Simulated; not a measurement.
## What other settings do to the phonons of PtSe2 monolayer (2H)

Aim: a phonon run on PtSe2 monolayer (2H) at the usual settings, then tests of other inputs against it.

Main program and level: unnamed code; DFT LDA, scalar-relativistic, plane waves, PAW; PAW set soft_1.

This is a report of a sequence of runs, with most program output left out.

**1. Starting point**

The cell holds 3 atoms: 1 Pt and 2 Se. Cell: a = 3.530 Å, b = 3.530 Å, c = 30.460 Å, α = 90.0°, β = 90.0°, γ = 120.0°. It derives from PtSe2. Vacuum lies along c.

**2. Linear response at the zone centre**

The cell comes from relaxations at this level that are not shown. The zone centre comes first: it holds the modes that light can see, as far as symmetry allows. No field response is asked, since the mesh shows no gap.

The input, input.yaml:

```yaml
crystal:
  lattice:
    - [3.530137067, 0.0, 0.0]
    - [-1.7650685335, 3.0571883788, 0.0]
    - [0.0, 0.0, 30.46]
  atoms:
    - { symbol: Pt, position: [0.3333333333, 0.6666666667, 0.3282994091] }
    - { symbol: Se, position: [0.6666666667, 0.3333333333, 0.3767134983] }
    - { symbol: Se, position: [0.6666666667, 0.3333333333, 0.2798853198] }
  periodic: [true, true, false]
kpoints:
  mp_grid: { grid: [18, 18, 1] }
hamiltonian:
  xc: lda
  pseudopotentials: { kind: paw, paw: { folder: soft_1 }, xc_functional: pbe }
scf:
  occupations: { method: methfessel_paxton, width: 0.2 }
output:
  eigenvalues: true
phonons:
  method: dfpt
```

The run is started by

```console
$ dft run input.yaml --threads 8 --pin off --max-ram 16384MiB --backend cpu --events-out ev --progress --plain --runs-dir out
```

Run time: 3.3 min. Hardware: 8 threads of Arm Neoverse N1, shared host; peak memory 2.8 GiB; 25 min of CPU time.

This step gave:

| Property | Result |
| --- | --- |
| gap on the k-mesh | 0 eV |
| sum-rule residual before enforcement | 3.71e-5 eV/Å² |
| point group | -6m2 |
| area per atom | 3.597 Å² |
| highest optical mode at the zone centre (no LO-TO term) | 205.7 cm⁻¹ |
| lowest optical zone-centre mode | 111.2 cm⁻¹ |

Patterns of degenerate modes are one choice out of their space. The modes at Γ (shares of kinetic energy by element, %):

```csv
mode,frequency (cm⁻¹),symmetry,Pt %,Se %
1,0.0,acoustic,55,45
2,0.0,acoustic,55,45
3,0.0,acoustic,55,45
4,111.2,E'',0,100
5,111.2,E'',0,100
6,134.1,E',45,55
7,134.1,E',45,55
8,143.2,A2'',45,55
9,205.7,A1',0,100
```

Displacements in mode 4 (111.2 cm⁻¹), the largest set to 1:
```
Pt1  0.00  0.00  0.00
Se2  0.04 -1.00  0.00
Se3 -0.04  1.00  0.00
```

Displacements in mode 6 (134.1 cm⁻¹), the largest set to 1:
```
Pt1  0.00  0.81  0.00
Se2  0.00 -1.00  0.00
Se3  0.00 -1.00  0.00
```

Before it was imposed, the acoustic sum rule was missed by 3.7e-5 eV/Å². Small misses are needed for a sound result but don't prove that mesh and cutoff are converged. The lowest optical mode is real, 111 cm⁻¹.

**3. Phonons on a q mesh**

Stability and thermal properties need the whole zone. Linear response on a 4×4×1 q mesh gives force constants as far as a supercell of that size would.

Edit input.yaml of step 2 so:

```diff
@@ -11,3 +11,3 @@
 kpoints:
-  mp_grid: { grid: [18, 18, 1] }
+  mp_grid: { grid: [20, 20, 1] }
 hamiltonian:
@@ -21 +21,10 @@
   method: dfpt
+  qmesh: [4, 4, 1]
+  temperatures: { t_max: 1000, t_step: 50 }
+  qpath:
+    path:
+      - [0.0, 0.0, 0.0]
+      - [0.5, 0.0, 0.0]
+      - [0.33333333, 0.33333333, 0.0]
+      - [0.0, 0.0, 0.0]
+    npoints: 10
```

Wall time 24 min (8 threads); peak memory 7.1 GiB; 3.1 h of CPU time.

This step gave:

```
sum-rule residual before enforcement                    : 9.45e-5 eV/Å²
lowest frequency on the path                            : -36.97 cm⁻¹
highest frequency on the path or at a solved wavevector : 206.2 cm⁻¹
highest optical mode at the zone centre (no LO-TO term) : 206.2 cm⁻¹
lowest optical zone-centre mode                         : 111.6 cm⁻¹
lowest mode on the q mesh (acoustic modes at Γ apart)   : 16.94 cm⁻¹
```

Frequencies (cm⁻¹) solved at each irreducible wavevector; negative means imaginary. Frequencies by wavevector, by row:

```csv
q in reciprocal lattice units,star,mode 1,mode 2,mode 3,mode 4,mode 5,mode 6,mode 7,mode 8,mode 9
0 0 0,1,0,0,0,111.6,111.6,135.5,135.5,143.5,206.2
0 0.25 0,6,16.9,22.6,25.9,83.2,107.5,107.9,126.9,129,203.6
0 -0.5 0,3,54.2,55.1,73.5,96.8,135.7,140.4,149,152.2,190.1
0.25 0.25 0,6,29.8,29.9,69.8,97.3,126.4,134.9,141.2,153.5,195.4
```

Symmetry leaves 4 wavevectors to solve. The lowest mode among them, the acoustic zeros apart, lies at q = (0, 0.25, 0) and is real, 16.9 cm⁻¹. Between them the interpolated path dips to 37i cm⁻¹.

**4. Test: Anderson mixing at beta 1.5**

The change under test: Anderson mixing at beta 1.5. Strong mixing can keep the SCF from settling. Against the base run the input also has no q mesh, a 18×18×1 k mesh and a cap on SCF iterations.

This step: DFT LDA, scalar-relativistic, plane waves, PAW.

input.yaml, the sections that differ from step 3:

```yaml
kpoints:
  mp_grid: { grid: [18, 18, 1] }
scf:
  occupations: { method: methfessel_paxton, width: 0.2 }
  max_iter: 50
  mixing: { algorithm: anderson, beta: 1.5, ndim: 1, preconditioner: none }
phonons:
  method: dfpt
# crystal, hamiltonian, output: as in step 3
```

Run time: 0.03 s. Hardware: 8 threads; peak memory 0.033 GiB.

The program refused the input before any cycle.

The program's message: “Error: invalid value for `scf.mixing.beta`: must be finite and in (0, 1]; got 1.5”

The fault put into the input: mixing far too strong.

**5. Test: a typed displacement of 0.002 Å**

The change under test: a typed displacement of 0.002 Å. A short step drowns in force noise and a long one picks up anharmonic terms. Against the base run the input also has finite displacements, to which this key belongs, in place of linear response, in a 2×2×1 supercell and a 18×18×1 k mesh.

This step: DFT LDA, scalar-relativistic, plane waves, PAW; PAW set soft_1.

input.yaml, the sections that differ from step 4:

```yaml
scf:
  occupations: { method: methfessel_paxton, width: 0.2 }
phonons:
  method: fd
  supercell: [2, 2, 1]
  temperatures: { t_max: 1000, t_step: 50 }
  qpath:
    path:
      - [0.0, 0.0, 0.0]
      - [0.5, 0.0, 0.0]
      - [0.33333333, 0.33333333, 0.0]
      - [0.0, 0.0, 0.0]
    npoints: 10
  amplitude: 0.002
# crystal, kpoints, hamiltonian, output: as in step 4
```

The job ended after 6.4 min (8 threads; peak memory 6.9 GiB; 50 min of CPU time).

This step gave:

| Property | Result |
| --- | --- |
| atoms in the supercell | 12 |
| sum-rule residual before enforcement | 0.007485 eV/Å² |
| lowest frequency on the path | 0 cm⁻¹ |
| highest frequency on the path or at a solved wavevector | 205.7 cm⁻¹ |
| mean frequency | 112.9 cm⁻¹ |
| highest optical mode at the zone centre (no LO-TO term) | 205.7 cm⁻¹ |
| lowest optical zone-centre mode | 111.1 cm⁻¹ |
| zero-point energy per atom | 20.98 meV |
| heat capacity at 300 K | 24.22 J/(mol atoms K) |
| vibrational entropy at 300 K | 43.59 J/(mol atoms K) |

Patterns of degenerate modes are one choice out of their space. The modes at Γ (shares of kinetic energy by element, %):

```csv
mode,frequency (cm⁻¹),symmetry,Pt %,Se %
1,0.0,acoustic,55,45
2,0.0,acoustic,55,45
3,0.0,acoustic,55,45
4,111.1,E'',0,100
5,111.1,E'',0,100
6,134.1,E',45,55
7,134.1,E',45,55
8,143.2,A2'',45,55
9,205.7,A1',0,100
```

With finite displacements and a typed displacement of 0.002 Å in place of linear response, the modes at Γ move by up to 0.2 cm⁻¹.

**6. Test: first element's mass doubled**

The change under test: first element's mass doubled. Force constants stay, and frequencies scale with the masses. Against the base run the input also has a 2×2×1 q mesh and a 18×18×1 k mesh.

Edit input.yaml of step 5 so:

```diff
@@ -20,4 +20,4 @@
 phonons:
-  method: fd
-  supercell: [2, 2, 1]
+  method: dfpt
+  qmesh: [2, 2, 1]
   temperatures: { t_max: 1000, t_step: 50 }
@@ -30,2 +30,2 @@
     npoints: 10
-  amplitude: 0.002
+  masses: [{ species: Pt, mass: 390.168 }]
```

Run time: 6.2 min. Hardware: 8 threads; peak memory 2.5 GiB; 48 min of CPU time.

Numbers from this step:

```
sum-rule residual before enforcement                       : 4.18e-5 eV/Å²
mean frequency                                             : 104.5 cm⁻¹
lowest optical zone-centre mode                            : 111.2 cm⁻¹
lowest mode on the q mesh (acoustic modes at Γ apart)      : 40.07 cm⁻¹
zero-point energy per atom                                 : 19.42 meV
heat capacity at 300 K                                     : 24.30 J/(mol atoms K)
vibrational entropy at 300 K                               : 46.41 J/(mol atoms K)
edges of the widest gap between branches, on path and mesh : 57.4, 97 cm⁻¹
```

Frequencies (cm⁻¹) solved at each irreducible wavevector; negative means imaginary. Frequencies by wavevector, by row:

```csv
q in reciprocal lattice units,star,mode 1,mode 2,mode 3,mode 4,mode 5,mode 6,mode 7,mode 8,mode 9
0 0 0,1,0,0,0,111.2,111.2,118.1,118.1,126.2,205.7
0 -0.5 0,3,40.1,44.4,54.1,97,131,133.5,137.6,145.6,181.1
```

With first element's mass doubled the lowest optical mode at Γ goes from 111.2 to 111.2 cm⁻¹ and the highest from 205.7 to 205.7 cm⁻¹.

**7. What came out**

| Quantity | Value |
| --- | --- |
| highest optical mode at the zone centre (no LO-TO term), base | 206 cm⁻¹ |
| lowest optical zone-centre mode, base | 112 cm⁻¹ |
| highest optical mode at the zone centre (no LO-TO term), a typed displacement of 0.002 Å | 206 cm⁻¹ |
| lowest optical zone-centre mode, a typed displacement of 0.002 Å | 111 cm⁻¹ |
| highest optical mode at the zone centre (no LO-TO term), first element's mass doubled | 206 cm⁻¹ |
| lowest optical zone-centre mode, first element's mass doubled | 111 cm⁻¹ |

In words: With Anderson mixing at beta 1.5 the run was refused at the start: mixing far too strong. With finite displacements and a typed displacement of 0.002 Å in place of linear response, the modes at Γ move by up to 0.2 cm⁻¹. With first element's mass doubled the lowest optical mode at Γ goes from 111.2 to 111.2 cm⁻¹ and the highest from 205.7 to 205.7 cm⁻¹. With no gap, or one that is small against the smearing, the frequencies hang on the k mesh and the smearing, most of all near Kohn anomalies. In a sheet or slab the interpolated bending branch near Γ is rough, since the rotational sum rule isn't imposed. Spin-orbit coupling is left out, which can matter for the heavy elements here. The PAW files were made for PBE and serve the other functionals too. The starting cell was built on a prototype and not taken from a measurement. These are harmonic frequencies at zero temperature: anharmonic shifts, linewidths and thermal expansion are left out.

[Logs are printed without paths, hosts, clocks, repeated set-up lines and the standing remarks that a program may print on its own settings, such as how far it seeks lower states.]

[Hosts, paths, dates, database ids (printed as entryN), source tags and the programs' standing remarks are cut or masked in the printed files.]
